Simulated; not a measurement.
## Stack of 1T-SnS2 under CrSi2As4, upper layer turned by 180° in a perpendicular field

What dipole does a perpendicular field induce in the stack of 1T-SnS2 under CrSi2As4, upper layer turned by 180°? A positive field points along +c.

Method: plane-wave DFT, PBE+U-D3(BJ), built-in PAW.

## Step 1: The starting structure

The cell holds 10 atoms: 2 S, 1 Sn, 4 As, 2 Si and 1 Cr. Its edges and angles: a = 3.665 Å, b = 3.665 Å, c = 57.423 Å, α = 90.0°, β = 90.0°, γ = 120.0°. Regions: layer 1: 1T-SnS2, 3 atoms (2 S and 1 Sn); layer 2: CrSi2As4, 7 atoms (4 As, 2 Si and 1 Cr). Vacuum lies along c.

## Step 2: Relaxing the slab

The starting cell is a guess, so the in-plane lattice and the atoms are relaxed first, with the slab cut off from its images along the normal.

The input, input.yaml:

```yaml
crystal:
  lattice:
    - [3.665, 0.0, 0.0]
    - [-1.8325, 3.1739831049, 0.0]
    - [0.0, 0.0, 57.4231066259]
  atoms:
    - { symbol: S, position: [0.6666666667, 0.3333333333, 0.3848624935] }
    - { symbol: Sn, position: [0.0, 0.0, 0.4006676889] }
    - { symbol: S, position: [0.3333333333, 0.6666666667, 0.4164728843] }
    - { symbol: As, position: [0.3333333333, 0.6666666667, 0.4687166617] }
    - { symbol: Si, position: [0.0, 0.0, 0.4819860784] }
    - { symbol: As, position: [0.0, 0.0, 0.5208206196] }
    - { symbol: Cr, position: [0.3333333333, 0.6666666667, 0.5419270841], spin: 1.0 }
    - { symbol: As, position: [0.0, 0.0, 0.5630335486] }
    - { symbol: Si, position: [0.0, 0.0, 0.6018680898] }
    - { symbol: As, position: [0.3333333333, 0.6666666667, 0.6151375065] }
  periodic: [true, true, false]
magnetization:
  spin_polarized: true
kpoints:
  mp_grid: { grid: [12, 12, 1] }
hamiltonian:
  xc: pbe
  dispersion: d3bj
  hubbard: { sites: [{ species: Cr, l: d, u_eff: 2.0 }] }
scf:
  occupations: { method: fermi_dirac, width: 0.05 }
  convergence: { dr2_threshold: 1.0e-09 }
relax:
  f_tol: 0.004
  max_steps: 90
  cell: {}
output:
  write_potential: true
  write_density: true
  volumetric_format: npy
```

The run is started by

```bash
$ dft run input.yaml --threads 4 --pin off --max-ram 12288MiB --backend cpu --events-out ev --progress --plain --runs-dir out
```

Numbers of over 12 decimals in the logs are rounded to 6 here.

The program printed:

```text
Warning: relax.cell: scf.convergence.dr2_threshold = 1e-9 eV is looser than the 1.85421191575e-10 eV advised for a relaxation that steers and ends on the stress (1e-10 eV for each atom of the cell: 10, times the square of relax.cell.stress_2d_tol = 0.05 N/m over 23.2 Å (the atoms' height at the walk's start and 5 Å past either face), 2.153e-2 GPa, over a crystal's default 0.05). What an SCF threshold leaves in a stress goes as its square root, and in the free energy as the threshold itself, and one threshold admits the most on a small cell: [figures from the program's tests cut] Set scf.convergence.dr2_threshold to 1.85421191575e-10 eV or tighter. [rest of the remark cut]
S: projections on atomic orbitals take those of the free atom [Ne] 3s2 3p4, of charge +0.00 (hamiltonian.pseudopotentials.projection_atoms); the dataset's partial waves leave at most 1.6e-7 of an orbital's norm unspanned inside its sphere
Sn: projections on atomic orbitals take those of the free atom [Kr] 4d10 5s2 5p2, of charge +0.00 (hamiltonian.pseudopotentials.projection_atoms); the dataset's partial waves leave at most 5.0e-6 of an orbital's norm unspanned inside its sphere
As: projections on atomic orbitals take those of the free atom [Ar] 3d10 4s2 4p3, of charge +0.00 (hamiltonian.pseudopotentials.projection_atoms); the dataset's partial waves leave at most 1.7e-6 of an orbital's norm unspanned inside its sphere
Si: projections on atomic orbitals take those of the free atom [Ne] 3s2 3p2, of charge +0.00 (hamiltonian.pseudopotentials.projection_atoms); the dataset's partial waves leave at most 6.1e-8 of an orbital's norm unspanned inside its sphere
Cr: projections on atomic orbitals take those of the free atom [Ne] 3s2 3p6 3d5 4s1, of charge +0.00 (hamiltonian.pseudopotentials.projection_atoms); the dataset's partial waves leave at most 7.0e-7 of an orbital's norm unspanned inside its sphere
Engine: dft, x86_64-unknown-linux-gnu
Pseudopotentials: kind: paw
Pseudopotential: S, paw, valence charge 6, recommended cutoff 420 eV (normal), S.paw
Pseudopotential: Sn, paw, valence charge 14, recommended cutoff 420 eV (normal), Sn.paw
Pseudopotential: As, paw, valence charge 15, recommended cutoff 420 eV (normal), As.paw
Pseudopotential: Si, paw, valence charge 4, recommended cutoff 420 eV (normal), Si.paw
Pseudopotential: Cr, paw, valence charge 14, recommended cutoff 420 eV (normal), Cr.paw
Functional definition: PBE
  parameter kappa = 0.804
  parameter beta = 0.066725
  exchange = pbe_x(kappa = kappa, mu = beta*pi^2/3)
  correlation = pbe_c(beta = beta)
Crystal: 10 atoms, lattice volume = 667.983 Å³
Basis set: ecut = 420 eV, 13007 PW (Γ), exchange–correlation on 50×50×768 points (8 copies of the dense FFT grid, shifted against one another)
Bands: 66, of which v1, the nominal top of the filled ones, is band 54 counted from 1 (53 counted from 0)
Symmetry: 6 space group operations
Space group: P3m1 (ITA 156), of the structure as read, at distance tolerance 8.7e-5 Å
Magnetic group: BNS 156.49 (UNI 1279), of the structure as read, at distance tolerance 8.7e-5 Å
k-points: 19 of 144 (time reversal used)
Non-local potential: S, projectors of the file, l = 0: 2, l = 1: 2, l = 2: 2
Non-local potential: Sn, projectors of the file, l = 0: 2, l = 1: 2, l = 2: 2, l = 3: 2
Non-local potential: As, projectors of the file, l = 0: 2, l = 1: 2, l = 2: 3, l = 3: 1
Non-local potential: Si, projectors of the file, l = 0: 2, l = 1: 2, l = 2: 2
Non-local potential: Cr, projectors of the file, l = 0: 3, l = 1: 2, l = 2: 3, l = 3: 1
PAW form: soft (Blöchl's): semilocal exchange-correlation on the pseudo side does not see the compensation charge
PAW one-centre angular grid: S, 110 points (default); XC on 64 Gauss nodes
PAW one-centre angular grid: Sn, 590 points (default); XC on 64 Gauss nodes
PAW one-centre angular grid: As, 590 points (default); XC on 64 Gauss nodes
PAW one-centre angular grid: Si, 110 points (default); XC on 64 Gauss nodes
PAW one-centre angular grid: Cr, 590 points (default); XC on 64 Gauss nodes
Initial density: superposition of atomic densities (neutral atoms: chi_scale 0, normalization atom)
Starting moments: Σ|m| = 1 μB on 1 of 10 sites
Initial wavefunctions: pseudopotential atomic-orbital guess
Functional: x = pbe(κ = 0.804, μ = 0.219515), c = pbe(β = 0.066725)
SCF iter   1: F=—  HF=-31901.905700 eV  |F-HF|=—  |Δ(HF+E_count)|=         —  Δρ=2.96e-2 (↑2.96e-2 ↓2.70e-2)  dr2=2.70e1  dr2_m=3.08e-2  M=0.690 μB ∫|m|=1.028 μB  β_m=0.30  ethr=3.10e-3  ⟨swp⟩=17.8  Hψ=16999  notcnv=0  defer=13
preconditioner: auto → none  [metal: Δε(μ)=0.067 eV  Ē_g=9.385 eV  σ=0.050 eV  W_gap=0.29  n_scr=78 (ndim 8)  ℏωp=10.2 eV  f_vac=0.703  D(μ)=4.01/eV (n_scr^D=18)  sad-step TF]
SCF iter   2: F=—  HF=-31901.029604 eV  |F-HF|=—  |Δ(HF+E_count)|=   8.76e-1  Δρ=3.42e-2 (↑3.42e-2 ↓2.59e-2)  dr2=7.57e1  dr2_m=1.38e-1  M=1.061 μB ∫|m|=1.277 μB  β_m=1.00  ethr=3.10e-3  ⟨swp⟩=5.0  Hψ=6483  notcnv=0  defer=136
SCF iter   3: F=—  HF=-31942.598501 eV  |F-HF|=—  |Δ(HF+E_count)|=    4.16e1  Δρ=6.68e-2 (↑6.68e-2 ↓4.80e-2)  dr2=7.36e3  dr2_m=8.40e-1  M=0.210 μB ∫|m|=0.229 μB  β_m=0.30  ethr=3.10e-3  ⟨swp⟩=16.2  Hψ=16178  notcnv=0  defer=270
SCF iter   4: F=—  HF=-31915.632180 eV  |F-HF|=—  |Δ(HF+E_count)|=    2.70e1  Δρ=3.38e-2 (↑3.38e-2 ↓3.26e-2)  dr2=2.12e3  dr2_m=1.31e-2  M=0.762 μB ∫|m|=0.951 μB  β_m=0.30  ethr=3.10e-3  ⟨swp⟩=13.6  Hψ=15062  notcnv=1  defer=157
SCF iter   5: F=—  HF=-31904.358825 eV  |F-HF|=—  |Δ(HF+E_count)|=    1.13e1  Δρ=1.57e-2 (↑1.57e-2 ↓1.36e-2)  dr2=2.27e2  dr2_m=2.76e-1  M=1.248 μB ∫|m|=1.425 μB  β_m=1.00  ethr=3.10e-3  ⟨swp⟩=12.5  Hψ=11772  notcnv=0  defer=161
SCF iter   6: F=—  HF=-31899.735935 eV  |F-HF|=—  |Δ(HF+E_count)|=    4.62e0  Δρ=8.38e-3 (↑7.54e-3 ↓8.38e-3)  dr2=1.18e1  dr2_m=2.72e-2  M=1.224 μB ∫|m|=1.666 μB  β_m=1.00  ethr=3.10e-3  ⟨swp⟩=9.4  Hψ=7827  notcnv=0  defer=145
SCF iter   7: F=—  HF=-31899.238431 eV  |F-HF|=—  |Δ(HF+E_count)|=   4.98e-1  Δρ=9.50e-3 (↑9.50e-3 ↓5.21e-3)  dr2=3.05e0  dr2_m=1.90e-1  M=1.725 μB ∫|m|=2.111 μB  β_m=1.00  ethr=3.10e-3  ⟨swp⟩=6.3  Hψ=4980  notcnv=0  defer=147
SCF iter   8: F=—  HF=-31899.273891 eV  |F-HF|=—  |Δ(HF+E_count)|=   3.55e-2  Δρ=8.76e-3 (↑8.76e-3 ↓4.01e-3)  dr2=2.67e0  dr2_m=1.58e-1  M=2.166 μB ∫|m|=2.541 μB  β_m=1.00  ethr=2.83e-3  ⟨swp⟩=3.0  Hψ=3332  notcnv=0  defer=140
[...]
SCF iter  35: F=—  HF=-31905.305845 eV  |F-HF|=—  |Δ(HF+E_count)|=   1.35e-8  Δρ=4.88e-7 (↑4.35e-7 ↓4.88e-7)  dr2=6.94e-9  dr2_m=7.74e-10  M=2.212 μB ∫|m|=3.864 μB  β_m=0.23  ethr=9.83e-11  ⟨swp⟩=2.6  Hψ=3118  notcnv=0  defer=141
SCF iter  36: F=—  HF=-31905.305845 eV  |F-HF|=—  |Δ(HF+E_count)|=  8.44e-10  Δρ=2.97e-7 (↑2.97e-7 ↓2.61e-7)  dr2=6.49e-9  dr2_m=3.13e-10  M=2.212 μB ∫|m|=3.864 μB  β_m=0.24  ethr=6.42e-12  ⟨swp⟩=3.1  Hψ=3888  notcnv=0  defer=141
SCF iter  37: F=—  HF=-31905.305845 eV  |F-HF|=—  |Δ(HF+E_count)|=   2.15e-9  Δρ=1.59e-7 (↑1.59e-7 ↓1.51e-7)  dr2=1.73e-9  dr2_m=1.07e-10  M=2.212 μB ∫|m|=3.864 μB  β_m=0.21  ethr=6.01e-12  ⟨swp⟩=2.5  Hψ=3073  notcnv=0  defer=141
iter 38 met the thresholds in force, and the SCF goes on: an eigenvalue changes by 0.10 meV, over its tolerance of 0.06 meV (output.eigenvalues, Limitations)
SCF iter  38: F=-31905.305845 eV  HF=-31905.305845 eV  |F-HF|=5.09e-10  |Δ(HF+E_count)|=   1.16e-9  Δρ=1.09e-7 (↑1.06e-7 ↓1.09e-7)  dr2=1.95e-10  dr2_m=5.59e-11  M=2.212 μB ∫|m|=3.864 μB  β_m=0.23  ethr=1.00e-12  ⟨swp⟩=3.0  Hψ=5116  notcnv=0
iter 39 met the thresholds in force, and the SCF goes on: an eigenvalue changes by 0.11 meV, over its tolerance of 0.06 meV (output.eigenvalues, Limitations)
SCF iter  39: F=-31905.305845 eV  HF=-31905.305845 eV  |F-HF|=9.46e-11  |Δ(HF+E_count)|=  1.82e-10  Δρ=9.89e-8 (↑9.89e-8 ↓7.21e-8)  dr2=1.28e-10  dr2_m=3.75e-11  M=2.212 μB ∫|m|=3.864 μB  β_m=1.00  ethr=1.00e-12  ⟨swp⟩=1.7  Hψ=5404  notcnv=0
Mixer restart at iter 39: flushing history
SCF iter  40: F=-31905.305845 eV  HF=-31905.305845 eV  |F-HF|=4.09e-8  |Δ(HF+E_count)|=   1.46e-9  Δρ=4.67e-7 (↑4.67e-7 ↓2.36e-7)  dr2=4.04e-8  dr2_m=1.09e-10  M=2.212 μB ∫|m|=3.864 μB  β_m=1.00  ethr=1.00e-12  ⟨swp⟩=3.0  Hψ=3870  notcnv=0  defer=141  κ⁻¹=1.0e0(r=1)
SCF iter  41: F=-31905.305845 eV  HF=-31905.305845 eV  |F-HF|=1.18e-8  |Δ(HF+E_count)|=   1.40e-9  Δρ=9.30e-8 (↑9.30e-8 ↓7.97e-8)  dr2=1.19e-8  dr2_m=5.53e-12  M=2.212 μB ∫|m|=3.864 μB  β_m=1.00  ethr=1.00e-12  ⟨swp⟩=2.8  Hψ=3449  notcnv=0  defer=141  κ⁻¹=2.6e-2(r=2)
SCF iter  42: F=-31905.305845 eV  HF=-31905.305845 eV  |F-HF|=4.07e-10  |Δ(HF+E_count)|=  1.75e-10  Δρ=4.55e-8 (↑4.55e-8 ↓3.79e-8)  dr2=6.30e-10  dr2_m=4.92e-12  M=2.212 μB ∫|m|=3.864 μB  ethr=1.00e-12  ⟨swp⟩=1.7  Hψ=6229  notcnv=0
WARN: dispersion: an atom stands within reach of a switch of its C6 between two reference coordination numbers of its element: through that C6 alone, e_disp changes by 0.025 eV or more while the distances to its neighbours run over a stretch of 0.05 Å that contains this geometry (sites counted from 0 in the run's list of atoms or, in a supercell that it derives, in that cell's: here a list of 10) — site 6 (Cr): coordination number 6.061 (about 5.90 to 6.22 with every neighbour 0.05 Å farther or nearer), switch near 6.223 between the references 1.827 (weight 1.00) and 10.619 (weight 0.00), e_disp changing by some 0.10 eV. [rest of the remark cut]
SCF 1 converged in 42 iterations: F = -31905.305845 eV  dr2 = 6.30e-10
a single-point calculation of the run's input, under the relaxation's own `scf.mixing.negative_modes` where the relaxation goes by `scf.lower_state_search: light` itself or types `scf.max_iter`, was made at the relaxed geometry, from the atoms, in 42 SCF iterations in all. It converged +0.0 meV from the relaxation's final energy, with moments (0.00, 0.00, 0.00, -0.02, 0.00, -0.19, 2.72, -0.19, 0.00, -0.02 Bohr magnetons, atom by atom), which does not count as lower, and the relaxation's result stands. No further magnetic order was relaxed to its end, and one can end lower (see `relax.adjacent_minimum`).
SCF converged after 8 iterations
Magnetization: 2.2121 μB (55.1061 up, 52.8939 down)
Absolute magnetization: 3.8497 μB (∫|ρ↑−ρ↓|, with the PAW one-centre terms)
Spin contamination: 0.4931 ħ² per cell (⟨S²⟩ above its minimum at these occupations)
Per-site moments (μB) at R_I (Å): [(-0.000382846, 1.062288), (-1.4575090268524606e-5, 1.062288), (-0.0010106, 1.063135), (-0.020504, 0.978235), (0.00192567, 0.967993), (-0.192562, 0.967993), (2.718225, 1.042722), (-0.192130, 0.967753), (0.00180928, 0.967753), (-0.019680, 0.978566)]
Free energy (F): -31905.305845 eV
Harris-Foulkes:  -31905.305845 eV  (|F-HF|=1.24e-10)
Internal energy: -31905.292345 eV  (E = F + TS)
E sigma→0 (E₀):  -31905.299095 eV
Entropy (-TS):   -0.013500 eV (-1.350 meV/atom)
Fermi energy:    -5.088557 eV
--- Per-component energies (eV) ---
  E_band       = -2845.963443
  E_kinetic    = 1237.629187
  E_local      = -787668.213257  (includes V_loc(G=0)·N_el)
  E_nonlocal   = -2521.031640
  E_hartree    = 393329.924335
  E_xc         = -1141.311870
  E_vxc        = -856.823353  (∫ρ·V_xc dr)
  E_hubbard    = 1.410570  (on-site DFT+U / exact-exchange correction)
  E_vhub       = -2.166722  (the Hubbard potential's part of the band-sum identity)
  E_paw        = -14907.378767  (= ΣΔE_a)
  E_vpaw       = 304.797909  (= ΣTr[D̂ρ^β])
  E_aug_tail   = 0.000445  (compensation charges beyond the density's cutoff)
  E_ewald      = 379767.036299
  E_disp       = -3.357648  (pairwise vdW)
  E_smearing   = -0.013500  (= −TS)
  E_closure    = -0.000000  (closes the sum)
  Σ components = -31905.305845   (vs F -31905.305845, Δ=0.00e0)
--- Forces (eV/Å), atoms counted from 1 ---
  atom   1  S      0.00000000    -0.00000000     0.00043756
  atom   2  Sn     0.00000000     0.00000000     0.00065387
  atom   3  S      0.00000000     0.00000000     0.00018632
  atom   4  As     0.00000000     0.00000000    -0.00035963
  atom   5  Si     0.00000000     0.00000000     0.00011334
  atom   6  As     0.00000000     0.00000000    -0.00040847
  atom   7  Cr     0.00000000     0.00000000    -0.00015644
  atom   8  As     0.00000000     0.00000000    -0.00019328
  atom   9  Si    -0.00000000     0.00000000    -0.00012754
  atom  10  As     0.00000000     0.00000000    -0.00014571
  max |Σ_I F_I| component: 9.33e-9 eV/Å
--- 2D stress c σ (N/m, compression-positive) ---
       -0.037198       0.000000      -0.000000
        0.000000      -0.037198       0.000000
       -0.000000       0.000000      -0.000000
  P = ½ c Tr σ = -0.0372 N/m
--- Band table (eV; the first three rows and the last of 38) ---
  k-point 0 ↑: bands = [... 50 lower, -5.7679, -5.7679, -5.7452, -5.7452, -4.0033, -2.8527, -2.8527, -2.7806, ... 8 higher]
  k-point 1 ↑: bands = [... 50 lower, -6.4242, -5.9600, -5.9300, -5.7837, -3.7314, -3.3231, -3.0504, -2.9617, ... 8 higher]
  k-point 2 ↑: bands = [... 50 lower, -6.5732, -6.3868, -6.3286, -5.8380, -4.1526, -3.6845, -3.5197, -3.3444, ... 8 higher]
  k-point 18 ↓: bands = [... 50 lower, -7.3152, -6.6026, -6.0040, -3.9823, -3.1453, -3.1123, -3.1014, -2.5887, ... 8 higher]
  the weakly bound empty levels are not read free of the cell's end (hubbard_term)
--- Relaxed structure (13 steps of the walk, 13 accepted, 1 SCFs on fresh bases) ---
  F+E_penalty+E_count = -31905.30584491 eV   max|allowed force component| = 6.539e-4 eV/Å   (the final SCF, on the basis selected at the relaxed cell)
  cell:  # Å, volume = 656.2532 Å³
    - [3.632679, 0, 0]
    - [-1.816340, 3.145992, 0]
    - [0, 0, 57.4231066259]
  atoms:
    - { symbol: S, position: [0.666667, 0.333333, 0.351073] }
    - { symbol: Sn, position: [-5.47473288455823e-17, -3.145631903018445e-17, 0.377096] }
    - { symbol: S, position: [0.333333, 0.666667, 0.403181] }
    - { symbol: As, position: [0.333333, 0.666667, 0.467294] }
    - { symbol: Si, position: [1.8035801033072542e-18, -3.145631903018445e-17, 0.486569] }
    - { symbol: As, position: [5.883812042788675e-18, -3.145631903018445e-17, 0.527435] }
    - { symbol: Cr, position: [0.333333, 0.666667, 0.552028] }
    - { symbol: As, position: [1.984868579086283e-17, -3.145631903018445e-17, 0.576600] }
    - { symbol: Si, position: [2.3908631761380166e-17, -3.145631903018445e-17, 0.617456] }
    - { symbol: As, position: [0.333333, 0.666667, 0.636762] }
```

Wall time 20 min (4 threads of Intel Xeon Platinum 8488C (Sapphire Rapids), shared host); peak memory 2.6 GiB; 79 min of CPU time.

Step by step:

```csv
step,energy less that of the first step (eV),largest force component (eV/Å),volume (Å³)
1,0.0000,6.4909,667.98
2,-2.7342,3.7423,690.18
3,-3.7823,2.3609,691.10
4,-4.4304,1.8011,688.82
5,-4.8944,0.9504,687.09
6,-5.3198,0.9965,681.39
7,-5.6326,0.4786,672.98
8,-5.8625,0.2808,665.85
9,-5.9899,0.1323,661.09
10,-6.0441,0.0569,657.91
11,-6.0514,0.2112,656.08
12,-6.0543,0.0059,656.10
13,-6.0544,0.0007,656.25
14*,-6.0537,0.0007,656.25
14*,-6.0537,0.0007,656.25
```

Relaxation steps marked * repeat the geometry before them on a plane-wave basis chosen anew for their cell, so energy and pressure can jump there.

Forces are held to the 6 operations that the run works with; a distortion that breaks them can't arise in this run.

```csv
cell as run,before,after,change
a (Å),3.665,3.633,-0.9 %
b (Å),3.665,3.633,-0.9 %
```

The atoms that moved most (Å, along periodic axes as changes of fractional coordinates times the final cell, across vacuum about the mean position):

```csv
atom,dx,dy,dz,length
S1,0.000,0.000,-1.940,1.940
Sn2,0.000,0.000,-1.354,1.354
As10,0.000,0.000,1.242,1.242
Si9,0.000,0.000,0.895,0.895
As8,0.000,0.000,0.779,0.779
S3,0.000,0.000,-0.763,0.763
Cr7,0.000,0.000,0.580,0.580
As6,0.000,0.000,0.380,0.380
```

This step gave:

* energy at zero smearing: -31905.2991 eV
* total moment: 2.212 μB

Site moment by atom:

```csv
atom,site moment (μB)
S1,0.00
Sn2,0.00
S3,0.00
As4,-0.02
Si5,0.00
As6,-0.19
Cr7,2.72
As8,-0.19
Si9,0.00
As10,-0.02
```

The lattice constant a goes from 3.665 to 3.633 Å.

[end of part 1 of 4]

[Logs are printed without paths, hosts, clocks, repeated set-up lines and the standing remarks that a program may print on its own settings, such as how far it seeks lower states.]

[Hosts, paths, dates, database ids (printed as entryN), source tags and the programs' standing remarks are cut or masked in the printed files.]

[Maps of the electrostatic potential energy from the program leave out the sawtooth potential of an applied field or a dipole correction, so their vacuum need not be flat; planar profiles and work functions include it.]
